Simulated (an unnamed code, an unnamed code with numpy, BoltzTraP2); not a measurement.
# Carriers in TlZnCl3 (invented, perovskite type), part 3 of 4

How do electrons and holes move in TlZnCl3 (invented, perovskite type)? Find the band edges, their curvature and the transport coefficients against doping.

unnamed code; DFT LDA, scalar-relativistic, plane waves, PAW.

So far, gap on the ground-state mesh (eV): step 2 (a first look on a coarse mesh) 0.927; step 3 (relaxing cell and atoms, k-mesh 6×6×6, smearing width 0.02 eV) 1.58; step 7 (k-mesh 6×6×6, smearing width 0.01 eV, other band count) 1.58.

### 8. Boltzmann transport at constant relaxation time

Boltzmann transport with one relaxation time: doping only moves the chemical potential, and τ drops out of the Seebeck and Hall coefficients.

This step: DFT LDA, scalar-relativistic, plane waves, PAW (unnamed code with numpy post-processing).

This step gave:

```
hole density-of-states mass at 300 K     : 5.05 m_e, all valleys
electron density-of-states mass at 300 K : 0.215 m_e, all valleys; rough where light
gap used                                 : 1.580 eV
```

Rigid bands, constant relaxation time; rows that the mesh does not resolve are left out; x, y and z agree. Transport, by row, the first 40 of 45 rows:

```
T (K)  doping (cm^-3, + holes)  mu - E_VBM (eV)  S x (uV/K)  sigma/tau x (1/(Ω m s))  kappa_e/tau x (W/(m K s))  S² sigma/tau x (W/(m K² s))  R_H, B along z (cm³/C)  Lorenz number (1e-8 V²/K²)  conductivity mass (m_e)  minority/majority carriers  mean S with tau ~ 1/DOS (uV/K)
  300                 -1.00e21            2.795        -9.5                  7.29e19                    5.51e14                       6.56e9                -0.00621                        2.52                    0.387                    3.10e-48                            -4.7
  300                 -3.00e20            2.209       -18.3                  2.78e19                    2.06e14                       9.25e9                 -0.0209                        2.48                    0.305                    7.30e-38                            -5.1
  300                 -1.00e20            1.907         -32                  1.07e19                    7.72e13                      1.09e10                 -0.0625                        2.41                    0.264                    2.60e-32                             -17
  300                 -3.00e19            1.732         -68                  3.52e18                    2.39e13                      1.62e10                  -0.208                        2.27                     0.24                    7.50e-29                           -43.6
  300                 -3.00e18            1.595      -209.7                  3.76e17                    2.19e12                      1.65e10                   -2.08                        1.94                    0.225                    1.50e-25                          -168.5
  300                 -1.00e18             1.56      -297.8                  1.26e17                    7.17e11                      1.12e10                   -6.26                        1.89                    0.223                    1.80e-24                          -252.8
  300                 -1.00e17            1.497        -493                  1.27e16                    7.10e10                       3.08e9                   -62.5                        1.87                    0.222                    2.00e-22                          -446.2
  300                  1.00e17           0.2056       905.9                  2.94e15                    1.83e10                       2.42e9                    42.6                        2.07                    0.957                    2.00e-22                           826.2
  300                  1.00e18           0.1461       707.6                  2.94e16                    1.83e11                      1.47e10                    4.26                        2.07                    0.957                    2.00e-24                           627.8
  300                  3.00e18           0.1176         613                  8.83e16                    5.48e11                      3.32e10                    1.42                        2.07                    0.958                    2.30e-25                           533.3
  300                  1.00e19           0.0863       509.6                  2.94e17                    1.83e12                      7.63e10                   0.425                        2.07                    0.959                    2.00e-26                           429.9
  300                  3.00e19           0.0574         416                  8.78e17                    5.47e12                      1.52e11                   0.141                        2.08                    0.963                    2.20e-27                           336.3
  300                  1.00e20           0.0244       315.9                  2.89e18                    1.82e13                      2.88e11                  0.0418                         2.1                    0.976                    1.80e-28                           236.1
  300                  3.00e20          -0.0089       231.2                  8.35e18                    5.38e13                      4.47e11                  0.0134                        2.15                     1.01                    1.70e-29                           151.3
  300                  1.00e21           -0.054       155.3                  2.55e19                    1.65e14                      6.15e11                 0.00369                        2.16                     1.11                    8.80e-31                            83.6
  600                 -3.00e20            2.204       -34.3                  2.78e19                    3.98e14                      3.27e10                 -0.0207                        2.39                    0.304                    1.00e-18                           -12.4
  600                 -1.00e20              1.9       -64.5                  1.06e19                    1.45e14                      4.40e10                 -0.0625                        2.28                    0.266                    1.10e-15                           -39.9
  600                 -3.00e19            1.717      -124.1                  3.44e18                    4.30e13                      5.31e10                  -0.208                        2.08                    0.245                    1.30e-13                           -87.1
  600                 -1.00e19            1.619      -200.1                  1.19e18                    1.38e13                      4.75e10                  -0.625                        1.94                    0.237                    2.60e-12                          -157.3
  600                 -3.00e18             1.54      -296.2                  3.61e17                    4.07e12                      3.17e10                   -2.08                        1.88                    0.234                    4.00e-11                          -250.2
  600                 -1.00e18            1.479      -388.6                  1.21e17                    1.35e12                      1.83e10                   -6.25                        1.86                    0.233                    3.90e-10                          -341.4
  600                 -1.00e17            1.358      -585.9                  1.21e16                    1.34e11                       4.16e9                   -62.5                        1.85                    0.233                     4.10e-8                          -538.1
  600                  1.00e17           0.4778        1016                  2.44e15                    2.41e10                       2.51e9                    40.7                        1.65                     1.16                     4.10e-8                           945.4
  600                  1.00e18           0.3588       817.2                  2.44e16                    2.41e11                      1.63e10                    4.07                        1.65                     1.16                    4.10e-10                           747.1
  600                  3.00e18           0.3019       722.6                  7.31e16                    7.24e11                      3.82e10                    1.36                        1.65                     1.16                    4.50e-11                           652.5
  600                  1.00e19           0.2396       618.9                  2.44e17                    2.41e12                      9.33e10                   0.407                        1.65                     1.16                    4.10e-12                           548.9
  600                  3.00e19           0.1825       524.5                  7.30e17                    7.23e12                      2.01e11                   0.136                        1.65                     1.16                    4.50e-13                           454.7
  600                  1.00e20           0.1193       421.6                  2.42e18                    2.40e13                      4.31e11                  0.0406                        1.65                     1.16                    4.00e-14                           352.7
  600                  3.00e20           0.0598       329.1                  7.20e18                    7.11e13                      7.80e11                  0.0135                        1.65                     1.17                    4.20e-15                           262.8
  600                  1.00e21          -0.0115       231.7                  2.33e19                    2.28e14                      1.25e12                 0.00402                        1.63                     1.21                    3.20e-16                           174.6
  900                 -3.00e20            2.197       -51.1                  2.76e19                    5.77e14                      7.20e10                 -0.0208                        2.33                    0.306                    3.50e-12                           -21.3
  900                 -1.00e20            1.887       -93.8                  1.04e19                    2.03e14                      9.17e10                 -0.0626                        2.17                     0.27                    5.70e-10                           -60.4
  900                 -3.00e19             1.69      -167.1                  3.35e18                    5.99e13                      9.37e10                  -0.209                        1.98                    0.252                     2.40e-8                          -124.2
  900                 -1.00e19            1.571      -250.5                  1.15e18                    1.96e13                      7.20e10                  -0.627                         1.9                    0.246                     3.30e-7                          -203.6
  900                 -3.00e18            1.466      -349.9                  3.48e17                    5.81e12                      4.25e10                   -2.09                        1.86                    0.243                     4.40e-6                          -301.2
  900                 -1.00e18            1.377      -443.3                  1.16e17                    1.94e12                      2.28e10                   -6.27                        1.85                    0.243                     4.10e-5                            -394
  900                 -1.00e17            1.197      -639.1                  1.17e16                    2.32e11                       4.77e9                   -62.3                        2.21                    0.242                      0.0042                          -591.2
  900                  1.00e17           0.7716        1014                  2.22e15                    2.30e11                       2.28e9                    34.4                        11.5                     1.27                      0.0042                          -567.3
  900                  1.00e18           0.5934       862.7                  2.16e16                    2.87e11                      1.61e10                    4.36                        1.47                      1.3                     4.20e-5                           747.5
  900                  3.00e18           0.5081       768.4                  6.49e16                    8.05e11                      3.83e10                    1.46                        1.38                      1.3                     4.70e-6                           709.1
```

Mean of the diagonal. Seebeck coefficient against p-type doping:

```
p-type doping (cm^-3)  300 K (μV/K)  600 K (μV/K)  900 K (μV/K)
               1.0e17           906          1016          1014
               1.0e18           708           817           863
               3.0e18           613           723           768
               1.0e19           510           619           665
               3.0e19           416           524           570
               1.0e20           316           422           467
               3.0e20           231           329           373
               1.0e21           155           232           271
```

The density of states has structure finer than the step of the table below, so its rows give means over 0.1 eV, whole bins alone (the curve runs from -1.5 to 3.08 eV). Peaks (eV: height): -1.22: 8.28, -0.94: 11.0, -0.88: 11.4, -0.60: 11.0, -0.52: 9.76, -0.32: 9.36.

Density of states against energy, zero at the valence-band maximum; means over each step:

```
energy (eV)  density of states (states/eV/cell)
       -1.4                                3.23
       -1.3                                4.99
       -1.2                                6.67
       -1.1                                5.73
       -1.0                                7.99
       -0.9                                10.5
       -0.8                                9.50
       -0.7                                8.28
       -0.6                                9.43
       -0.5                                8.49
       -0.4                                8.23
       -0.3                                8.15
       -0.2                                6.00
       -0.1                                4.49
        0.0                               0.593
        0.1                                   0
        0.2                                   0
        0.3                                   0
        0.4                                   0
        0.5                                   0
        0.6                                   0
        0.7                                   0
        0.8                                   0
        0.9                                   0
        1.0                                   0
        1.1                                   0
        1.2                                   0
        1.3                                   0
        1.4                                   0
        1.5                                   0
        1.6                             0.00985
        1.7                              0.0261
        1.8                              0.0427
        1.9                              0.0544
        2.0                              0.0643
        2.1                              0.0791
        2.2                              0.0876
        2.3                               0.101
        2.4                               0.112
        2.5                               0.134
        2.6                               0.142
        2.7                               0.159
        2.8                               0.171
        2.9                               0.187
        3.0                               0.211
```

Settings: bands on 10×10×10 points, 416 star functions (5 a point), sums on 70×70×70; no shift of the gap.

The thermal density-of-states mass of electrons, 0.21 mₑ, agrees with 0.22 mₑ from the curvature and the valley count.

Wall times in the study that this comes from, which may hold more runs than are used here (unnamed code, LDA, TlZnCl3, 5 atoms, cutoff 420 eV), all on 4 threads of AMD EPYC 9R45 (Zen 5), shared host:

| run | k-mesh | dense mesh | runs | wall time |
| --- | --- | --- | --- | --- |
| SCF | 4×4×4 | – | 1 | 0.42 s |
| cell relaxation | 6×6×6 | – | 3 | 0.91 to 3.1 s each |
| SCF | 6×6×6 | – | 1 | 0.34 s |
| SCF, dense-mesh levels and bands, from a saved state | 6×6×6 | 10×10×10 | 1 | 1.3 s |
| SCF and states at listed k-points, from a saved state | 6×6×6 | – | 1 | 1.9 s |

(Continued in part 4 of 4.)

[Launcher and loader lines and one remark on files are left out of these logs.]

[Logs are printed without paths, hosts, clocks, repeated set-up lines and the standing remarks that a program may print on its own settings, such as how far it seeks lower states.]

[Hosts, paths, dates, database ids (printed as entryN), source tags and the programs' standing remarks are cut or masked in the printed files.]
